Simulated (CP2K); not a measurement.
Two runs for the C K edge of 1,3-dithiolane. Run A: CP2K XAS_TDP, all-electron GAPW, PBEh(45%), aug-cc-pVDZ, TDA, no relativity. Run B has a fault in its input.

First lines with a strength over 0.0015. A:

| atom | energy (eV) | states | strength, one atom |
| --- | --- | --- | --- |
| C1 (bonded to C, S and 2 H), 2 alike | 283.83 | 1 | 0.0394 |
|  | 284.90 | 1 | 0.0155 |
|  | 285.42 | 1 | 0.0219 |
|  | 285.75 | 1 | 0.0050 |
|  | 285.87 | 1 | 0.0017 |
| C4 (bonded to 2 S and 2 H) | 284.29 | 1 | 0.0208 |
|  | 284.38 | 1 | 0.0603 |
|  | 285.44 | 1 | 0.0081 |
|  | 285.94 | 1 | 0.0218 |
|  | 286.37 | 1 | 0.0096 |

B:

| atom | energy (eV) | states | strength, one atom |
| --- | --- | --- | --- |
| C1 (bonded to C, S and 2 H), 2 alike | 296.28 | 1 | 0.0376 |
|  | 297.44 | 1 | 0.0173 |
|  | 297.97 | 1 | 0.0239 |
|  | 298.19 | 1 | 0.0060 |
|  | 298.42 | 1 | 0.0016 |
| C4 (bonded to 2 S and 2 H) | 287.05 | 1 | 0.0646 |
|  | 287.19 | 1 | 0.0211 |
|  | 288.68 | 1 | 0.0080 |
|  | 289.12 | 1 | 0.0252 |
|  | 289.64 | 1 | 0.0094 |

**Question.** What went wrong in run B?

The plane-wave cutoff is far too low (cutoff (Ry) to 60). Against PBEh(45%) in aug-cc-pVDZ, the leading line moves by +12.45 eV, to 296.28 eV; the strength of C1's goes from 0.0394 to 0.0376. For C4 the rule picks another line of the list in the two runs, so no shift is given. The next line of C1 over the strength cut lies 1.16 eV higher, against 1.07. Another fault could leave a like mark.

Wall times of the underlying runs (CP2K, PBEh(45%), all-electron, C3H6S2, 11 atoms, basis aug-cc-pVDZ), all on 2 threads of Arm Neoverse V1, shared host:

| run | wall time |
| --- | --- |
| core-level spectrum | 84 s |
| core-level spectrum (altered settings) | 45 s |

[Hosts, paths, dates, database ids (printed as entryN), source tags and the programs' standing remarks are cut or masked in the printed files.]
